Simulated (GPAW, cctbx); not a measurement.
## How far are the atoms of NaBr6N from free atoms?

Aim: compute the bonding part of the density of NaBr6N, find which reflections carry it, and see how it biases an ordinary refinement.

The start was made by putting kin elements into a known structure type; the compound need not exist, or be stable, in this form. All numbers below are calculated.

## 1. Relax the structure

The density hangs on the geometry, so cell and atoms are relaxed first, with the symmetry held. The cutoff is set higher than for the density because stress converges slowly with plane waves.

Settings: GPAW 26.7.0, PBE, 900 eV, 3×3×3 k-points, Fermi–Dirac width 0.05 eV, BFGS to 0.03 eV/Å.

```text
cell
1.0
     4.560000000    2.632717228    3.046666667
    -4.560000000    2.632717228    3.046666667
     0.000000000   -5.265434455    3.046666667
Br Na N
6 1 1
Direct
0.738700000 0.067900000 0.738700000
0.738700000 0.738700000 0.067900000
0.067900000 0.738700000 0.738700000
0.261300000 0.932100000 0.261300000
0.932100000 0.261300000 0.261300000
0.261300000 0.261300000 0.932100000
0.500000000 0.500000000 0.500000000
0.000000000 0.000000000 0.000000000
```

```console
$ OMP_NUM_THREADS=1 mpirun -n 4 gpaw python run.py > gpaw.log
```

```text
BFGS:    0      -15.819948        1.484702
BFGS:    1      -16.005804        1.192209
BFGS:    2      -16.400169        0.324355
BFGS:    3      -16.437458        0.175671
...
BFGS:   30      -17.249501        0.189382
BFGS:   31      -17.282443        0.119671
BFGS:   32      -17.294133        0.024223
cell  6.5072 6.5072 6.5072  109.12 109.12 109.12
volume 214.793 A^3, largest force 0.016 eV/A, largest stress 0.14 GPa
```

After 32 steps the volume has changed by -2.1 % and the energy by -1.474 eV; the largest stress left is 0.14 GPa. It took 9.8 min on 4 cores of Arm Neoverse V1 (shared host), peak memory 1.7 GiB.

Relaxed structure: R-3m (no. 166), a = 10.6035 Å, b = 10.6035 Å, c = 6.6178 Å, α = 90.00°, β = 90.00°, γ = 120.00°.

| atom | mult. | x | y | z |
| --- | --- | --- | --- | --- |
| Br1 | 18 | 0.2166 | 0.7834 | 0.4706 |
| Na1 | 3 | 0 | 0 | 1/2 |
| N1 | 3 | 0 | 0 | 0 |

## 2. Density and charge transfer

X-rays see the whole electron density, so the PAW density is rebuilt with its core regions. Subtracting spherical free atoms from the same code cancels the cores and leaves the deformation density Δρ, the part due to bonding.

Settings: PBE, 550 eV, 4×4×4 k-points, Fermi–Dirac width 0.05 eV; primitive cell of 8 atoms.

```console
$ OMP_NUM_THREADS=1 mpirun -n 4 gpaw python run.py > gpaw.log
```

```text
|iter:   1|       0s |  -17.875248 | -0.67 |       |
|iter:   2|       2s |  -17.816105 | -2.70 | -1.21 |
|iter:   3|       4s |  -17.817351 | -2.36 | -1.25 |
...
|iter:   7|      11s |  -17.442774c| -5.68 | -3.03 |
|iter:   8|      13s |  -17.442788c| -6.53 | -3.48 |
|iter:   9|      15s |  -17.442792c| -7.97c| -4.33c|
```

```text
grid (72, 72, 72)  electrons 228.000  moved by bonding 1.354 e
deformation density beyond 0.5 A of the nuclei: max 0.097, min -0.185 e/A^3
atom        x       y       z   Voronoi charge  moment
Br1    0.6872  0.0374  0.6872     -0.004       0.00
Br2    0.6872  0.6872  0.0374     -0.004       0.00
Br3    0.0374  0.6872  0.6872     -0.004       0.00
Br4    0.3128  0.9626  0.3128     -0.004       0.00
Br5    0.9626  0.3128  0.3128     -0.004       0.00
Br6    0.3128  0.3128  0.9626     -0.004       0.00
Na7    0.5000  0.5000  0.5000      0.154       0.00
N 8    0.0000  0.0000  0.0000     -0.129       0.00
mean inner potential of superposed free atoms 11.045 V
total magnetic moment 0.000 muB
```

Deformation density in a plane through the shortest contact of the Br atom at the origin, in 0.01 e/Å³ (clipped at ±99); x from -1.6 to 4.1 Å, y from 2.4 down to -2.4 Å:

```text
  0  -1  -1  -1  -2   0   0   0  -1  -1  -1   0   0   0   0   0
  0  -1  -1  -1  -1  -1  -1  -1  -1  -1   0   0   0   0   0   0
 -1  -1   0   0   1   1   0  -1  -1  -1   0   0   0   0   0   0
 -3   0   0   1   4   4   2   0   0   0   0   1   0   0  -1  -1
 -8   1   0  -1   7   8   2   0   1   1   2   2   2   0  -1  -3
 -7   2  -6 -12   .   0  -7  -2   2   3   4   .   1   3   0  -8
 -1   1 -12  -7   .   . -17  -5   4   3   .   .   3   5   1 -11
  0  -1  -6  -3   .  -1 -12  -4   2   2   1   .   2   4   1  -5
  0  -1  -1   3   8   2  -4  -2   0   1   2   2   2   1   0   0
 -1  -1   0   1   2   0  -1  -1  -1   0   0   1   0   0   0   1
 -1  -1   0   0   0   0   0  -1   0   0   0   0   0  -1  -1   0
 -1   0   0   0   0   0   0   0   0   0   0   0  -1  -1  -1  -1
 -1   0   0   0   0   0   0   0   0   0   0   0  -1  -1   0   0
```

Atoms in or within 0.15 Å of the plane: Br (0.0, 0.0), N (2.5, 0.0) Å. Dots mark points within about 0.45 Å of a nucleus; large values next to them are atomic features.

N gains most (-0.13 e) and Na loses most (+0.15 e), as electronegativity suggests. Such charges fall far short of formal ones, since overlapping free atoms already put density on their neighbours. Along the shortest contact from the Br atom at the map's origin, Br–N at 2.51 Å, Δρ is 0.00 e/Å³ at the midpoint and highest, +0.05, 1.63 Å from Br (points within 0.5 Å of a nucleus left out): little piles up between the atoms. At the midpoints of other shortest contacts it is +0.02 (Br–Br, 2.58 Å), +0.02 (Br–Na, 2.94 Å) and -0.01 (Na–N, 3.31 Å) e/Å³. Point values carry grid noise of about 0.01 e/Å³. The run needed 9 iterations, 24 s.

## 3. Structure factors

The Fourier components of Δρ, added to those of the free atoms, give the static X-ray structure factors; the Mott–Bethe relation turns them into the Fourier components V of the potential that fast electrons feel.

```text
static structure factors of the conventional cell: F in electrons, V (Mott-Bethe) in volts
   h  k  l      d  |F| table  |F| free   |F| DFT   change   |V| free  |V| DFT  change %
   1  0  1  5.3689    29.252    29.137    29.229    0.092     0.332    0.314     -5.6
   1  1  0  5.3017    13.554    13.501    13.500   -0.001     0.653    0.653      0.0
   2  0 -1  3.7724   253.803   253.726   253.437   -0.289     3.398    3.428      0.9
   1  0 -2  3.1130   139.269   139.486   140.187    0.701     1.468    1.420     -3.3
   2  1  1  3.0737   305.533   305.733   305.483   -0.251     3.757    3.774      0.4
   3  0  0  3.0610   220.252   220.519   220.161   -0.358     2.478    2.502      1.0
   2  0  2  2.6844    48.045    48.255    48.830    0.575     0.322    0.293     -9.1
   2  2  0  2.6509   105.172   105.069   104.713   -0.356     1.499    1.517      1.2
   2  1 -2  2.3949   320.387   320.434   321.011    0.577     3.875    3.852     -0.6
   3  1 -1  2.3769   186.476   186.676   187.694    1.018     2.216    2.175     -1.8
   0  0  3  2.2059   418.380   418.529   418.099   -0.430     4.467    4.482      0.3
   4  0  1  2.1689   188.609   188.614   188.425   -0.189     1.940    1.946      0.3
   1  1  3  2.0367    11.943    12.053    12.684    0.631     0.224    0.206     -8.3
   3  1  2  2.0183    59.178    59.346    57.984   -1.362     0.407    0.446      9.7
```

The largest X-ray change is -1.36 e on 312, 2.3 % of |F|. For electrons V goes as (Z − F)/g², so a change of F counts against Z − F, which is small at low angle and wherever the atoms' terms cancel: |V| of 312 moves by +9.7 % (0.41 to 0.45 V) against -2.3 % in |F|. The last three rows still change by up to 1.36 e; the table stops while the angles are still low. The tabulated Hartree–Fock atoms differ from the free DFT atoms by up to 0.27 e, so the choice of reference atom matters too.

## 4. How cheap can the run be?

Cutoff and k-mesh: one is changed at a time, to find what the result needs.

```csv
run,ΔF 3 1 -1 (e),ΔF 1 0 -2 (e),ΔF 2 1 -2 (e),q(N) (e),moved (e),time
550 eV 4×4×4,+1.018,+0.701,+0.577,-0.129,1.354,24 s
250 eV 4×4×4,+0.534,+1.150,+0.107,-0.021,1.483,9.7 s
350 eV 4×4×4,+0.857,+0.851,+0.426,-0.095,1.408,15 s
750 eV 4×4×4,+1.036,+0.684,+0.596,-0.133,1.352,36 s
550 eV 2×2×2,+1.092,+0.749,+0.783,-0.130,1.529,13 s
550 eV 3×3×3,+0.907,+0.631,+0.590,-0.128,1.309,15 s
```

Within 0.02 e of the base on all three: 750 eV 4×4×4. The largest error, 0.484 e, comes with 250 eV 4×4×4. The moved charge is off by up to 13 % among these runs. Times are from shared hosts.

## 5. What a spherical-atom refinement makes of it

Routine crystallography fits spherical atoms. To see the bias, intensities are simulated from tabulated atoms plus the DFT change ΔF, so that bonding alone can misfit (9932 reflections of the full sphere, merged to the counts below, to 0.45 Å, 0.5 % proportional noise plus counting noise, assumed isotropic U as listed, Δρ smeared by the mean U) and refined with cctbx over different ranges.

```csv
range,data,R1,GooF,U Br1 (true 0.005),U Na1 (true 0.0073),U N1 (true 0.0081),largest shift (Å),"Δρ max, min (e/Å³)"
all data,913,0.0041,1.06,0.0050,0.0073,0.0082,0.0000,"0.22, -0.22"
"low resolution, d > 0.84",151,0.0030,1.46,0.0050,0.0073,0.0087,0.0001,"0.11, -0.14"
"high order, d < 0.75",705,0.0048,0.96,0.0050,0.0073,0.0081,0.0000,"0.16, -0.15"
"occupancies free, d > 0.7",255,0.0031,1.30,0.0050,0.0075,0.0083,0.0000,"0.12, -0.14"
```

With all data GooF is 1.06, diluted by the many high-angle data; the misfit shows at low resolution; the top residual peak, near noise level, lies 0.94 Å from N and 2.17 Å from Br. No U is off by more than 3 s.u. at low resolution. With Br1 held at 1 and the scale free, the other occupancies refine to Na1 1.006(0.004) and N1 1.003(0.007), within three s.u. of full.

## 6. Answer

Bonding moves 1.35 e in the primitive cell of NaBr6N and changes the structure factors of the conventional cell in the table above by at most 1.36 e (312, 2.3 %), and among reflections above 2 % of the strongest by up to 5.2 % (113). The shortest bond, Br–N, has Δρ = 0.00 e/Å³ at its midpoint. Within 0.02 e of the base on all three: 750 eV 4×4×4. The largest error, 0.484 e, comes with 250 eV 4×4×4. The moved charge is off by up to 13 % among these runs. With all data GooF is 1.06, diluted by the many high-angle data. Limits: static density, frozen cores, no spin–orbit coupling.

[Outputs are excerpts: Python notices, other lines and further rows are left out; steps that failed or that the build refused (PBEsol, TPSS) are not shown.]

[Logs are printed without paths, hosts, clocks, repeated set-up lines and the standing remarks that a program may print on its own settings, such as how far it seeks lower states.]
